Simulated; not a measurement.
## SnO2 monolayer (2H): energy less the reference against strain, fitted and tested on a withheld row

System: SnO2 monolayer (2H), 1 Sn and 2 O in the cell. From the study “SnO2 monolayer (2H): modes against biaxial strain in the plane of the sheet”.

Method: DFT PBE, scalar-relativistic, plane waves, PAW; PAW set soft_1. Settings shared by all rows: cutoff 420 eV. Spin-orbit coupling is left out, which can matter for the heavy elements here. The starting cell was built on a prototype and not taken from a measurement. Only the zone centre was solved, so an instability at another wavevector cannot show here.

Energies are extrapolated to zero smearing, and E0 is that at rest; imaginary frequencies occur in the series; the cell is clamped and the atoms are relaxed.

Results; the value marked ? is withheld:

```
strain (%)  energy less the reference (meV/atom)
        -3                                 34.25
        -2                                 14.86
        -1                                     ?
         0                                  0.00
         1                                  3.45
         2                                 13.42
         3                                 29.44
         4                                 50.99
         5                                 77.66
```

**Question.** Fit the rows given and predict the energy less the reference at strain = -1 %.

**Law.** Counted from rest, the energy starts with the square of the strain, and a cubic term holds the first anharmonic part. In symbols, E = c2 x² + c3 x³, x in %, with energy less the reference in meV/atom.

**Fit.** Least squares on 7 rows gives c2 = 3.5399 and c3 = -0.087175.

```
strain (%)  computed     fit  computed − fit
        -3     34.25  34.213           0.037
        -2     14.86  14.857           0.003
         1      3.45   3.453          -0.003
         2     13.42  13.462          -0.042
         3     29.44  29.505          -0.065
         4     50.99  51.059          -0.069
         5     77.66  77.601           0.059
```

The cubic term is negative, so stretching costs less than compression of the same size.

**Prediction.** At strain = -1 % the law predicts 3.627 meV/atom. The computed value is 3.64 meV/atom, 0.013 above the prediction. The row lies between fitted rows, so this is an interpolation. The miss is smaller than the rms residual of the fit, 0.047.

Measured cost of this study's runs, whether or not they are used above (PBE, SnO2, 3 atoms, cutoff 420 eV), all on 4 threads of Arm Neoverse V1, shared host:

| run | k-mesh | runs | wall time |
| --- | --- | --- | --- |
| cell relaxation | 15×15×1 | 1 | 37 s |
| cell relaxation | 12×12×1 | 2 | 6.3 to 9.5 s each |
| DFPT phonons | 12×12×1 | 9 | 32 to 38 s each |
| relaxation of atoms | 12×12×1 | 8 | 8.8 to 9.6 s each |

[Logs are printed without paths, hosts, clocks, repeated set-up lines and the standing remarks that a program may print on its own settings, such as how far it seeks lower states.]

[Hosts, paths, dates, database ids (printed as entryN), source tags and the programs' standing remarks are cut or masked in the printed files.]
